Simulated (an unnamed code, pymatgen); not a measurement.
## Powder pattern of TaP3

```cif
data_sample
_cell_length_a 4.84081
_cell_length_b 4.84081
_cell_length_c 4.84081
_cell_angle_alpha 90.0000
_cell_angle_beta 90.0000
_cell_angle_gamma 90.0000
_space_group_name_H-M_alt 'Pm-3n'
_space_group_IT_number 223
loop_
_space_group_symop_operation_xyz
  'x,y,z'
  '-x,-y,-z'
  '-y+1/2,x+1/2,z+1/2'
  'y+1/2,-x+1/2,-z+1/2'
  '-x,-y,z'
  'x,y,-z'
  'y+1/2,-x+1/2,z+1/2'
  '-y+1/2,x+1/2,-z+1/2'
  'x,-y,-z'
  '-x,y,z'
  '-y+1/2,-x+1/2,-z+1/2'
  'y+1/2,x+1/2,z+1/2'
  '-x,y,-z'
  'x,-y,z'
  'y+1/2,x+1/2,-z+1/2'
  '-y+1/2,-x+1/2,z+1/2'
  'z,x,y'
  '-z,-x,-y'
  'z+1/2,-y+1/2,x+1/2'
  '-z+1/2,y+1/2,-x+1/2'
  'z,-x,-y'
  '-z,x,y'
  'z+1/2,y+1/2,-x+1/2'
  '-z+1/2,-y+1/2,x+1/2'
  '-z,x,-y'
  'z,-x,y'
  '-z+1/2,-y+1/2,-x+1/2'
  'z+1/2,y+1/2,x+1/2'
  '-z,-x,y'
  'z,x,-y'
  '-z+1/2,y+1/2,x+1/2'
  'z+1/2,-y+1/2,-x+1/2'
  'y,z,x'
  '-y,-z,-x'
  'x+1/2,z+1/2,-y+1/2'
  '-x+1/2,-z+1/2,y+1/2'
  '-y,z,-x'
  'y,-z,x'
  '-x+1/2,z+1/2,y+1/2'
  'x+1/2,-z+1/2,-y+1/2'
  '-y,-z,x'
  'y,z,-x'
  '-x+1/2,-z+1/2,-y+1/2'
  'x+1/2,z+1/2,y+1/2'
  'y,-z,-x'
  '-y,z,x'
  'x+1/2,-z+1/2,y+1/2'
  '-x+1/2,z+1/2,-y+1/2'
loop_
_atom_site_label
_atom_site_type_symbol
_atom_site_fract_x
_atom_site_fract_y
_atom_site_fract_z
_atom_site_occupancy
  Ta1 Ta 0.500000 0.500000 0.500000 1
  P1 P 0.000000 0.500000 0.250000 1
```

The structure is made up (other elements in a known structure type) and was relaxed with DFT (PBEsol) in that symmetry; it need not be stable.

Q: Which lines appear with neutrons of λ = 2.0775 Å between 10° and 90°, and how strong are they (lines of intensity 1 or more; isotropic B of 0.34 Å² (Ta) and 0.51 Å² (P))?

```
2θ (°)   d (Å)      I  hkl
35.332  3.4230    3.1  110
50.829  2.4204   36.0  200
57.347  2.1649   84.4  210
63.419  1.9763  100.0  211
85.464  1.5308    1.6  310
```

The strongest lines are 211 at 63.42°, 210 at 57.35° and 200 at 50.83°. Calculated with pymatgen: kinematic powder neutron diffraction, constant wavelength, bound coherent scattering lengths of natural elements, Lorentz factor 1/(sin² θ cos θ), nuclear scattering alone.

Intensity goes as |F|² × multiplicity × Lorentz factor, with F = Σ b exp(−B s²) × Σ exp 2πi(hx + ky + lz) over the elements, s = sin θ/λ (b in fm):

| hkl | s (Å⁻¹) | Ta: b·T × phase sum | P: b·T × phase sum | abs F | m | L | I |
| --- | --- | --- | --- | --- | --- | --- | --- |
| 211 | 0.253 | 6.76 × (2.00) | 4.97 × (2.00) | 23.5 | 24 | 4.3 | 100.0 |
| 200 | 0.207 | 6.81 × (2.00) | 5.02 × (2.00) | 23.7 | 6 | 6.0 | 35.9 |
| 310 | 0.327 | 6.66 × (2.00) | 4.86 × (-2.00) | 3.6 | 24 | 3.0 | 1.6 |

For 211, |F| is 54 % of what all atoms in phase would give; for 310 it is 9 %.

What the underlying runs cost (TaP3), all on 4 threads of AMD EPYC 7B13 (Zen 3), shared host:

| program | run | level | atoms | k-mesh | cutoff | wall time |
| --- | --- | --- | --- | --- | --- | --- |
| pymatgen | neutron powder pattern | – | – | – | – | 1.3 s |
| unnamed code | cell relaxation | PBEsol | 8 | 6×6×6 | 420 eV | 4.6 s |

[Logs are printed without paths, hosts, clocks, repeated set-up lines and the standing remarks that a program may print on its own settings, such as how far it seeks lower states.]

[A formula made up here can match a known compound.]
